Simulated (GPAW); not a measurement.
# Collinear magnetic orders of 1 ML Ni on Ru(0001), fcc site, 3 substrate layers with GPAW, part 2 of 2

Does 1 ML Ni on Ru(0001), fcc site, 3 substrate layers prefer parallel or opposed moments, or none?

GPAW 26.7.0; PBE; plane waves with GPAW's PAW setups, scalar-relativistic.

So far. Step 2 (Start 1: ferro +): After 30 cycles the largest moment stands at 0.442 μB.

## (3) Run 2 (antiferro q=(0,1/2,0) +-)

Another pattern of signs weighs the neighbour shells otherwise.

This order needs a doubled cell of 8 atoms. Its mesh is chosen so that both cells sample the same points.

Contents of order2.py:

```python
import json
import numpy as np
from ase import Atoms
from ase.parallel import paropen, parprint
from gpaw import GPAW

atoms = Atoms(['Ru', 'Ru', 'Ru', 'Ru', 'Ru', 'Ru', 'Ni', 'Ni'],
    cell=[[2.7058, 0.0, 0.0],
         [-2.7058, 4.686584, 0.0],
         [0.0, 0.0, 20.351364]],
    scaled_positions=[[0.0, 0.0, 0.343957],
         [0.0, 0.5, 0.343957],
         [0.666667, 0.1666665, 0.449157],
         [0.666667, 0.6666665, 0.449157],
         [0.0, 0.0, 0.554356],
         [0.0, 0.5, 0.554356],
         [0.333333, 0.3333335, 0.656043],
         [0.333333, 0.8333335, 0.656043]],
    pbc=True,
    magmoms=[0.0, 0.0, 0.0, 0.0, 0.0, 0.0, 1.0, -1.0])
atoms.calc = GPAW(mode={'name': 'pw', 'ecut': 500},
    xc='PBE',
    kpts={'size': (14, 7, 1), 'gamma': True},
    occupations={'name': 'fermi-dirac', 'width': 0.05},
    convergence={'density': 1e-05, 'energy': 1e-05},
    maxiter=250,
    symmetry={'tolerance': 1e-4},
    txt='order2.txt')
e = atoms.get_potential_energy(force_consistent=True)
res = {'free_energy': e, 'energy_sigma0': atoms.get_potential_energy(), 'fermi_energy': atoms.calc.get_fermi_level()}
res['moments'] = atoms.get_magnetic_moments().tolist()
res['total'] = atoms.get_magnetic_moment()
parprint('site moments (muB):', np.round(res['moments'], 3))
parprint(f"total moment: {res['total']:.3f} muB")
parprint(f'free energy: {e:.6f} eV')
atoms.calc.write('order2.gpw')
with paropen('results.json', 'w') as f:
    json.dump(res, f)
```

Started as:

```bash
> OMP_NUM_THREADS=1 mpirun -n 4 gpaw python order2.py > order2.log
```

Numbers of over 12 decimals in the logs are rounded to 6 here.

Output:

```text
site moments (muB): [-0.  0.  0. -0. -0.  0.  0. -0.]
total moment: 0.000 muB
free energy: -67.177149 eV

--- order2.txt ---
Input parameters:
  mode=PW(ecut=500),
  convergence={'density': 1e-05, 'energy': 1e-05},
  kpts=MonkhorstPack(size=(14, 7, 1), gamma=True),
  maxiter=250,
  occupations=Occupations(name='fermi-dirac', width=0.05),
  symmetry=Symmetry(tolerance=0.0001),
  xc=XC(name='PBE')

Diagonalizing LCAO Hamiltonian
Converting LCAO to pw mode

          Ni
           Ni

         Ru

          Ru
            Ru
              Ru

         Ru
          Ru

Atoms  # Å, Bohr magnetons
|   | symbol |         x |        y |         z |    initial magnetic moments |
|---|--------|-----------|----------|-----------|-----------------------------|
| 0 |     Ru |  0.000000 | 0.000000 |  6.999994 | ( 0.0000,  0.0000,  0.0000) |
| 1 |     Ru | -1.352900 | 2.343292 |  6.999994 | ( 0.0000,  0.0000,  0.0000) |
| 2 |     Ru |  1.352901 | 0.781097 |  9.140958 | ( 0.0000,  0.0000,  0.0000) |
| 3 |     Ru |  0.000001 | 3.124389 |  9.140958 | ( 0.0000,  0.0000,  0.0000) |
| 4 |     Ru |  0.000000 | 0.000000 | 11.281901 | ( 0.0000,  0.0000,  0.0000) |
| 5 |     Ru | -1.352900 | 2.343292 | 11.281901 | ( 0.0000,  0.0000,  0.0000) |
| 6 |     Ni | -0.000001 | 1.562195 | 13.351370 | ( 0.0000,  0.0000,  1.0000) |
| 7 |     Ni | -1.352901 | 3.905487 | 13.351370 | ( 0.0000,  0.0000, -1.0000) |

Unit cell  # Å
| periodic |         x |        y |         z |   lengths |     angles |
|----------|-----------|----------|-----------|-----------|------------|
|      yes |  2.705800 | 0.000000 |  0.000000 |  2.705800 |  90.000000 |
|      yes | -2.705800 | 4.686584 |  0.000000 |  5.411601 |  90.000000 |
|      yes |  0.000000 | 0.000000 | 20.351364 | 20.351364 | 119.999995 |

Number of symmetries: 1

BZ-sampling:
  Number of BZ points: 98
  Number of IBZ points: 50

  Monkhorst-Pack size: [14, 7, 1]
  Monkhorst-Pack shift: [0.035714, 0.0, 0.0]

Plane wave coefficients: 6610
Cutoff: 500.0 eV

Spin-components: 2 (collinear spins)
Bands:           81
Projectors:      48
Spin-degeneracy: 1
Datatype:        complex128

Parallelization:
  kpt:    4
  domain: 1
  band:   1

Density:
  Valence electrons: 128.0
  Components: 2
  Grid points: [ 14  28 105]
  Charge: 0.0  # |e|

Potential:
  Grid points: [ 14  28 105]

[... setups left out ...]
Reference energy: -822206.746792  # eV

eigensolver:
  PPCG
  Converge bands: occupied
  niter=2

density mixing:
  MSR1-Mixer
  Pratt-step length: 0.05
  Maximum mixing coefficient: 0.75
  Old densities: 10
  SVD Regularization: 0.005
  Good broyden scale: 1.0
  Trust region scale: 1.0
  Backstep threshold: 4.0
  History deletion threshold: 6.0
  Fourier metric: weight=20.0, sigma=0.015

occupation numbers:
  Fermi-Dirac:
    width: 0.0500  # eV

poisson solver:
  ecut: 4000.0  # eV

xc functional:
  name: PBE with 2 nearest neighbor stencil

convergence criteria:
- Maximum integral of absolute [dens]ity change: 1e-05 electrons / valence electron
- Maximum [total energy] change in last 3 cyles: 1e-05 eV / valence electron
- Maximum integral of absolute [eigenst]ate change: 4e-08 eV^2 / valence electron
maximum number of iterations: 250

SCF iterations
|iter     |      energy | eigst |  dens |  magmom |
|---------|-------------|-------|-------|---------|
|iter:   1|       0s |  -77.737436 | +0.51 |       |  +0.0000|
|iter:   2|      26s |  -85.959567 | -0.51 | -0.95 |  -0.0000|
|iter:   3|      53s |  -74.576453 | -0.78 | -0.77 |  -0.0000|
|iter:   4|      78s |  -69.685411 | -0.99 | -0.99 |  -0.0000|
|iter:   5|     103s |  -69.557511 | -1.24 | -1.25 |  +0.0000|
|iter:   6|     128s |  -75.244983 | -0.62 | -1.22 |  -0.0000|
|iter:   7|     154s |  -68.834024 | -1.11 | -1.05 |  -0.0000|
|iter:   8|     181s |  -67.345697 | -0.90 | -1.24 |  -0.0000|
|iter:   9|     205s |  -67.142575 | -1.92 | -1.60 |  +0.0000|
|iter:  10|     230s |  -67.104492 | -2.41 | -1.68 |  -0.0000|
[... 30 iterations left out ...]
|iter:  41|    1030s |  -67.139258 | -5.21 | -4.03 |  +0.0001|
|iter:  42|    1055s |  -67.136115 | -5.38 | -2.79 |  +0.0001|
|iter:  43|    1081s |  -67.135886 | -6.24 | -3.63 |  +0.0001|
|iter:  44|    1108s |  -67.135897c| -7.46c| -4.49 |  +0.0001|
|iter:  45|    1134s |  -67.135935c| -7.54c| -4.63 |  +0.0001|
|iter:  46|    1159s |  -67.135895c| -7.49c| -4.29 |  +0.0001|
|iter:  47|    1186s |  -67.135852c| -7.16 | -4.38 |  +0.0001|
|iter:  48|    1212s |  -67.135902c| -7.48c| -4.23 |  +0.0001|
|iter:  49|    1224s |  -67.135905c| -7.95c| -4.86 |  +0.0001|
|iter:  50|    1235s |  -67.135900c| -7.67c| -5.01c|  +0.0001|

Converged in 50 steps
Energy contributions relative to reference atoms: (reference = -822206.746792)

Energy contributions:
  Kinetic:         -27.673899
  Coulomb:           5.435697
  Zero:             -0.904788
  External:          0.000000
  Xc:              -43.951661
  Entropy:          -0.082498
  Spinorbit:         0.000000
  ----------------------------
  Free energy:     -67.177149
  Extrapolated:    -67.135900

dipole moment: (-16.301126, -34.234760, 0.048292)  # |e|*Ang

Total magnetic moment: (0.000000, 0.000000, 0.000110)

Local magnetic moments
|        x |        y |         z |
|----------|----------|-----------|
| 0.000000 | 0.000000 | -0.000196 |  # Ru   0
| 0.000000 | 0.000000 |  0.000190 |  # Ru   1
| 0.000000 | 0.000000 |  0.000080 |  # Ru   2
| 0.000000 | 0.000000 | -0.000091 |  # Ru   3
| 0.000000 | 0.000000 | -0.000133 |  # Ru   4
| 0.000000 | 0.000000 |  0.000150 |  # Ru   5
| 0.000000 | 0.000000 |  0.000386 |  # Ni   6
| 0.000000 | 0.000000 | -0.000273 |  # Ni   7

Fermi level: 2.053
Eigenvalues  # (at kpt = [0.000, 0.000, 0.000])
| band index |      eig [eV] | occ [0-1] |      eig [eV] | occ [0-1] |
|------------|---------------|-----------|---------------|-----------|
|          0 |       -71.115 |     1.000 |       -71.115 |     1.000 |
|        ... |               |           |               |           |
|         55 |         0.848 |     1.000 |         0.848 |     1.000 |
|         56 |         0.967 |     1.000 |         0.967 |     1.000 |
|         57 |         1.474 |     1.000 |         1.474 |     1.000 |
|         58 |         1.474 |     1.000 |         1.474 |     1.000 |
|         59 |         1.553 |     1.000 |         1.553 |     1.000 |
|         60 |         1.553 |     1.000 |         1.553 |     1.000 |
|         61 |         1.849 |     0.983 |         1.849 |     0.983 |
|         62 |         1.988 |     0.784 |         1.988 |     0.784 |
|         63 |         2.133 |     0.168 |         2.133 |     0.168 |
|         64 |         2.144 |     0.139 |         2.144 |     0.139 |
|         65 |         2.366 |     0.002 |         2.366 |     0.002 |
|         66 |         2.694 |     0.000 |         2.694 |     0.000 |
|         67 |         2.694 |     0.000 |         2.694 |     0.000 |
|         68 |         3.172 |     0.000 |         3.172 |     0.000 |
|         69 |         3.199 |     0.000 |         3.199 |     0.000 |
|         70 |         3.199 |     0.000 |         3.199 |     0.000 |
|        ... |               |           |               |           |
|         80 |         7.105 |     0.000 |         7.105 |     0.000 |

No gap
No difference between direct/indirect transitions
```

The job ended after 21 min (4 MPI ranks of Arm Neoverse V1, shared host; peak memory 2.1 GiB; 85 min of CPU time).

Spin moment in the augmentation sphere by atom:

```tsv
atom	spin moment in the augmentation sphere (μB)
Ru1	-0.0002
Ru2	0.0002
Ru3	0.0001
Ru4	-0.0001
Ru5	-0.0001
Ru6	0.0001
Ni7	0.0004
Ni8	-0.0003
```

Numbers from this step:

```
final state : non-magnetic
```

It lies 4.78 meV a seeded atom over the first start.

## (4) Order 3, typed as no spin polarisation

A run without seeds gives the energy of the state without moments.

Contents of nospin.py:

```python
import json
import numpy as np
from ase import Atoms
from ase.parallel import paropen, parprint
from gpaw import GPAW

atoms = Atoms(['Ru', 'Ru', 'Ru', 'Ni'],
    cell=[[2.7058, 0.0, 0.0],
         [-1.3529, 2.343292, 0.0],
         [0.0, 0.0, 20.351364]],
    scaled_positions=[[0.0, 0.0, 0.343957],
         [0.666667, 0.333333, 0.449157],
         [0.0, 0.0, 0.554356],
         [0.333333, 0.666667, 0.656043]],
    pbc=True)
atoms.calc = GPAW(mode={'name': 'pw', 'ecut': 500},
    xc='PBE',
    kpts={'size': (14, 14, 1), 'gamma': True},
    occupations={'name': 'fermi-dirac', 'width': 0.05},
    convergence={'density': 1e-05, 'energy': 1e-05},
    maxiter=250,
    symmetry={'tolerance': 1e-4},
    txt='nospin.txt')
e = atoms.get_potential_energy(force_consistent=True)
res = {'free_energy': e, 'energy_sigma0': atoms.get_potential_energy(), 'fermi_energy': atoms.calc.get_fermi_level()}
parprint(f'free energy: {e:.6f} eV')
atoms.calc.write('nospin.gpw')
with paropen('results.json', 'w') as f:
    json.dump(res, f)
```

Started as:

```bash
> OMP_NUM_THREADS=1 mpirun -n 4 gpaw python nospin.py > nospin.log
```

Output:

```text
free energy: -33.588571 eV

--- nospin.txt ---
Input parameters:
  mode=PW(ecut=500),
  convergence={'density': 1e-05, 'energy': 1e-05},
  kpts=MonkhorstPack(size=(14, 14, 1), gamma=True),
  maxiter=250,
  occupations=Occupations(name='fermi-dirac', width=0.05),
  symmetry=Symmetry(tolerance=0.0001),
  xc=XC(name='PBE')

Diagonalizing LCAO Hamiltonian
Converting LCAO to pw mode

        Ni

       Ru

           Ru

[...]
|          0 |       -71.115 |     2.000 |
|        ... |               |           |
|         26 |         0.123 |     2.000 |
|         27 |         0.618 |     2.000 |
|         28 |         0.618 |     2.000 |
|         29 |         0.627 |     2.000 |
[...]
|         39 |         3.199 |     0.000 |
|         40 |         6.720 |     0.000 |
|         41 |         7.104 |     0.000 |
|         42 |         8.534 |     0.000 |

No gap
No difference between direct/indirect transitions

[key lines of the parts left out:]
Free energy:     -33.588571
Converged in 23 steps
dipole moment: (-8.150543, -17.117384, 0.024136)  # |e|*Ang
Fermi level: 2.053
```

Wall time 35 s (4 MPI ranks); peak memory 0.83 GiB; 2.3 min of CPU time.

Read from the output:

```
final state : non-magnetic (no spin polarisation)
```

It lies 4.78 meV a seeded atom over the first start.

## (5) Ranking

These are free energies at a smearing of 0.05 eV, so its entropy term is in the differences. They are divided by the number of seeded atoms, so that cells of unlike size compare. Wavevectors q in the names are fractions of the reciprocal vectors of the first run's cell.

Orders:

```tsv
start	final state	typed order kept	energy over the lowest (meV a seeded atom)	largest site moment (μB)	net moment (μB a primitive cell)	mesh matched	CPU time (s)
ferro +	ferromagnetic	yes	0	0.4421	0.4	yes	335.1
antiferro q=(0,1/2,0) +-	non-magnetic	no	4.781	3.86e-4	5.49e-5	yes	5093
no spin polarisation	non-magnetic	-	4.784	0	0	yes	137.9
```

## (6) Summary of results

```json
{
  "lowest state found": "ferromagnetic (typed ferro +)",
  "largest site moment": "0.442 μB",
  "next state": "non-magnetic, 4.78 meV a seeded atom higher",
  "energy gained by spin polarisation": "4.78 meV a seeded atom"
}
```

The lowest state found is ferromagnetic, reached from the start ferro +, with moments up to 0.442 μB. The two lowest states lie so close that the mesh, the functional or spin–orbit coupling could swap them. Spin polarisation gains little. 1 start left the typed pattern (a sign turned or a seeded moment died), so such an energy belongs to the state reached, not the one typed. Only 3 starts are shown; other collinear patterns, canted and longer-period orders are not.

[Logs and program files are shortened in this print: banners, set-up blocks, solver, clock and traceback lines can be left out without a mark of their own.]

[Logs are printed without paths, hosts, clocks, repeated set-up lines and the standing remarks that a program may print on its own settings, such as how far it seeks lower states.]

[Hosts, paths, dates, database ids (printed as entryN), source tags and the programs' standing remarks are cut or masked in the printed files.]

[Where a cell is said to come from a database of computed structures, the database is the Materials Project.]
